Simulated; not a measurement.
# The 3-layer 1T-ZrS2 (AA) under a gate, part 4 of 4

How does the 3-layer 1T-ZrS2 (AA) take up charge from its gate?

Plane-wave DFT, PBE-D3(BJ), built-in PAW.

So far. Step 11 (Gated layer, added electrons -10×10¹³ per cm²): Against the uncharged case this takes -8.18 V.

### Step 13. A changed input: scf.mixing.preconditioner = "ldos"

This step: plane-wave DFT, PBE-D3(BJ), built-in PAW.

A run with a changed input: it repeats the earlier run at 1 × 10¹³ added electrons per cm² with scf.mixing.preconditioner to ldos.

File input.yaml:

```yaml
crystal:
  lattice:
    - [3.6393126796, 0.0, 0.0]
    - [-1.8196563398, 3.1517372329, 0.0]
    - [0.0, 0.0, 59.8834701075]
  atoms:
    - { symbol: S, position: [0.6666666667, 0.3333333333, 0.3799045038] }
    - { symbol: Zr, position: [0.0, 0.0, 0.404326442] }
    - { symbol: S, position: [0.3333333333, 0.6666666667, 0.4286974359] }
    - { symbol: S, position: [0.6666666667, 0.3333333333, 0.4756411064] }
    - { symbol: Zr, position: [0.0, 0.0, 0.5] }
    - { symbol: S, position: [0.3333333333, 0.6666666667, 0.5243588936] }
    - { symbol: S, position: [0.6666666667, 0.3333333333, 0.5713025641] }
    - { symbol: Zr, position: [0.0, 0.0, 0.595673558] }
    - { symbol: S, position: [0.3333333333, 0.6666666667, 0.6200954962] }
  periodic: [true, true, false]
  symmetry: { detect: true }
total_charge: -0.01147
kpoints:
  mp_grid: { grid: [48, 48, 1] }
hamiltonian:
  xc: pbe
  dispersion: d3bj
scf:
  occupations: { method: fermi_dirac, width: 0.02585 }
  convergence: { dr2_threshold: 1.0e-10 }
  mixing: { preconditioner: ldos }
output:
  forces: true
  eigenvalues: true
  write_potential: true
  write_density: true
  volumetric_format: npy
external_charges:
  - { charge: 0, barrier: 10, axis: 3, height: 40.633, sigma: 0.25 }
  - { charge: 0.01147, axis: 3, height: 42.133, sigma: 0.5 }
```

Command:

```
dft run input.yaml --threads 4 --pin off --max-ram 16384MiB --backend cpu --events-out ev --progress --plain --runs-dir out
```

Numbers of over 12 decimals in the logs are rounded to 6 here.

What it wrote:

```text
[...]
Crystal: 9 atoms, lattice volume = 686.873 Å³
Basis set: ecut = 420 eV, 13245 PW (Γ), exchange–correlation on 50×50×810 points (8 copies of the dense FFT grid, shifted against one another)
Bands: 46, of which v1, the nominal top of the filled ones, is band 36 counted from 1 (35 counted from 0)
Symmetry: 6 space group operations
k-points: 217 of 2304 (time reversal used)
[...]
SCF iter   1: F=—  HF=-17983.135889 eV  |F-HF|=—  |Δ(HF+E_count)|=         —  Δρ=2.75e-2  dr2=8.17e0  ethr=3.10e-3  ⟨swp⟩=13.3  Hψ=71914  notcnv=0  defer=2
[...]
SCF iter  16: F=-17980.751093 eV  HF=-17980.751093 eV  |F-HF|=1.39e-9  |Δ(HF+E_count)|=   3.71e-9  Δρ=5.88e-8  dr2=3.43e-11  ethr=1.00e-12  ⟨swp⟩=26.7  Hψ=89684  notcnv=0
SCF 1 converged in 16 iterations: F = -17980.751093 eV  dr2 = 3.43e-11
[...]
SCF converged after 16 iterations
Free energy (F): -17980.751093 eV
[...]
Internal energy: -17980.750183 eV  (E = F + TS)
E sigma→0 (E₀):  -17980.750638 eV
Entropy (-TS):   -0.000910 eV (-0.101 meV/atom)
Fermi energy:    -5.043547 eV
[...]
--- Forces (eV/Å), atoms and charges each counted from 1 ---
  atom   1  S      0.00000000     0.00000000     0.00000553
  atom   2  Zr     0.00000000    -0.00000000    -0.00221058
  atom   3  S      0.00000000    -0.00000000     0.00121424
  atom   4  S      0.00000000     0.00000000     0.00426692
  atom   5  Zr     0.00000000     0.00000000    -0.01387564
  atom   6  S      0.00000000    -0.00000000     0.00976418
  atom   7  S      0.00000000     0.00000000     0.01473812
  atom   8  Zr     0.00000000     0.00000000    -0.04893347
  atom   9  S      0.00000000    -0.00000000     0.03176310
  external charge   1     0.00000000     0.00000000     0.00430727
  external charge   2     0.00000000     0.00000000    -0.00103755
  max |Σ_I F_I| component, the external charges' with the atoms': 2.12e-6 eV/Å
--- Band table (eV; the first three rows and the last of 217) ---
  k-point 0: bands = [... 32 lower, -6.0561, -6.0561, -5.9743, -5.9743, -4.3879, -4.3879, -4.3355, -4.3355, ... 6 higher]
  k-point 1: bands = [... 32 lower, -6.0711, -6.0599, -6.0063, -5.9885, -4.3799, -4.3701, -4.3274, -4.3178, ... 6 higher]
  k-point 2: bands = [... 32 lower, -6.1139, -6.1135, -6.0424, -6.0293, -4.3603, -4.3188, -4.3074, -4.2683, ... 6 higher]
  k-point 216: bands = [... 32 lower, -7.7582, -7.7487, -7.6338, -7.3874, -3.6307, -3.5680, -3.5085, -3.0143, ... 6 higher]
```

Elapsed: 11 min, on 4 threads of Arm Neoverse N1, shared host; peak memory 4.3 GiB.

This step gave:

| Item | Value |
| --- | --- |
| energy at zero smearing | -17980.7506 eV |
| potential beyond the upper barrier and gate, less the barrier, from the Fermi level | 4.626 eV |

| quantity | this run | earlier run | difference |
| --- | --- | --- | --- |
| potential beyond the upper barrier and gate, less the barrier, from the Fermi level (eV) | 4.626 | 4.626 | 0 |

Nothing in the table moves by 0.01 in its unit.

### Step 14. Varying the input

This step: plane-wave DFT, PBE-D3(BJ), built-in PAW, but for the change named below.

Another changed input: it repeats the earlier run at 1 × 10¹³ added electrons per cm² with accuracy to low, hamiltonian.xc from pbe to pbesol and basis.ecutwfc to 450 eV.

input.yaml, as its differences from that of step 13:

```diff
@@ -21,3 +21,3 @@
 hamiltonian:
-  xc: pbe
+  xc: pbesol
   dispersion: d3bj
@@ -26,3 +26,2 @@
   convergence: { dr2_threshold: 1.0e-10 }
-  mixing: { preconditioner: ldos }
 output:
@@ -36 +35,4 @@
   - { charge: 0.01147, axis: 3, height: 42.133, sigma: 0.5 }
+accuracy: low
+basis:
+  ecutwfc: "450 eV"
```

What it wrote:

```text
[...]
Crystal: 9 atoms, lattice volume = 686.873 Å³
Basis set: ecut = 450 eV, 14955 PW (Γ), exchange–correlation on 54×54×864 points (8 copies of the dense FFT grid, shifted against one another)
Bands: 46, of which v1, the nominal top of the filled ones, is band 36 counted from 1 (35 counted from 0)
Symmetry: 6 space group operations
k-points: 217 of 2304 (time reversal used)
[...]
SCF iter   1: F=—  HF=-17714.294174 eV  |F-HF|=—  |Δ(HF+E_count)|=         —  Δρ=2.61e-2  dr2=7.25e0  ethr=3.10e-3  ⟨swp⟩=13.9  Hψ=73135  notcnv=0  defer=6
[...]
SCF iter  16: F=-17712.007710 eV  HF=-17712.007710 eV  |F-HF|=1.16e-9  |Δ(HF+E_count)|=   1.36e-9  Δρ=6.76e-8  dr2=4.02e-11  ethr=1.00e-12  ⟨swp⟩=26.7  Hψ=89073  notcnv=0
SCF 1 converged in 16 iterations: F = -17712.007710 eV  dr2 = 4.02e-11
[...]
SCF converged after 16 iterations
Free energy (F): -17712.007710 eV
[...]
Internal energy: -17712.006807 eV  (E = F + TS)
E sigma→0 (E₀):  -17712.007258 eV
Entropy (-TS):   -0.000902 eV (-0.100 meV/atom)
Fermi energy:    -5.113475 eV
[...]
--- Forces (eV/Å), atoms and charges each counted from 1 ---
  atom   1  S      0.00000000     0.00000000     0.24699065
  atom   2  Zr    -0.00000000    -0.00000000     0.01443799
  atom   3  S      0.00000000    -0.00000000    -0.14413056
  atom   4  S      0.00000000     0.00000000     0.15775381
  atom   5  Zr    -0.00000000     0.00000000    -0.01376476
  atom   6  S      0.00000000    -0.00000000    -0.14384259
  atom   7  S      0.00000000     0.00000000     0.15987222
  atom   8  Zr     0.00000000     0.00000000    -0.06456788
  atom   9  S      0.00000000    -0.00000000    -0.21580749
  external charge   1     0.00000000     0.00000000     0.00409712
  external charge   2     0.00000000     0.00000000    -0.00103757
  max |Σ_I F_I| component, the external charges' with the atoms': 9.54e-7 eV/Å
--- Band table (eV; the first three rows and the last of 217) ---
  k-point 0: bands = [... 32 lower, -6.0522, -6.0522, -5.9697, -5.9697, -4.4453, -4.4453, -4.3927, -4.3927, ... 6 higher]
  k-point 1: bands = [... 32 lower, -6.0679, -6.0618, -6.0034, -5.9845, -4.4368, -4.4269, -4.3841, -4.3743, ... 6 higher]
  k-point 2: bands = [... 32 lower, -6.1140, -6.1125, -6.0463, -6.0270, -4.4164, -4.3739, -4.3633, -4.3241, ... 6 higher]
  k-point 216: bands = [... 32 lower, -7.7691, -7.7597, -7.6612, -7.4065, -3.6930, -3.6286, -3.5670, -3.0647, ... 6 higher]
```

Run time: 12 min. Hardware: 4 threads; peak memory 4.7 GiB; 48 min of CPU time.

| quantity | this run | earlier run | difference |
| --- | --- | --- | --- |
| potential beyond the upper barrier and gate, less the barrier, from the Fermi level (eV) | 4.697 | 4.626 | 0.071 |

It moves by +0.0712 eV.

The change shows in the results, which are not taken further.

### Step 15. Summary of results

* gap with uncharged gates: 0.973 eV
* gate voltage at 10×10¹³ holes per cm²: -8.18 V
* gate voltage at 10×10¹³ electrons per cm²: +7.84 V
* total capacitance near 8×10¹³ holes per cm²: 2.09 µF/cm²

What this shows: Putting 10×10¹³ holes per cm² on the layer takes -8.18 V on the gate; how far the Fermi level moves against the bands is taken for single layers without spin and with an even electron count alone. Between the first holes and the first electrons the voltage runs over 2.49 V: the drop across the plates for that charge, plus the way of the Fermi level through the region of the 0.97 eV gap. The zero of the voltage lies where the smearing puts the uncharged Fermi level. Plates 5 Å apart would give 1.77 µF/cm² in vacuum; the computed total runs from 1.3 to 2.23 µF/cm². A value over that of the plates means that the screening charge has its centre outside the outer atoms; a low density of states works the other way. Few carriers sample few k-points, so the slopes at the lowest densities depend on the mesh and on the temperature. The gates are charged sheets behind model barriers, not atoms. Spin-orbit coupling is left out.

[Logs are printed without paths, hosts, clocks, repeated set-up lines and the standing remarks that a program may print on its own settings, such as how far it seeks lower states.]

[Hosts, paths, dates, database ids (printed as entryN), source tags and the programs' standing remarks are cut or masked in the printed files.]

[Maps of the electrostatic potential energy from the program leave out the sawtooth potential of an applied field or a dipole correction, so their vacuum need not be flat; planar profiles and work functions include it.]
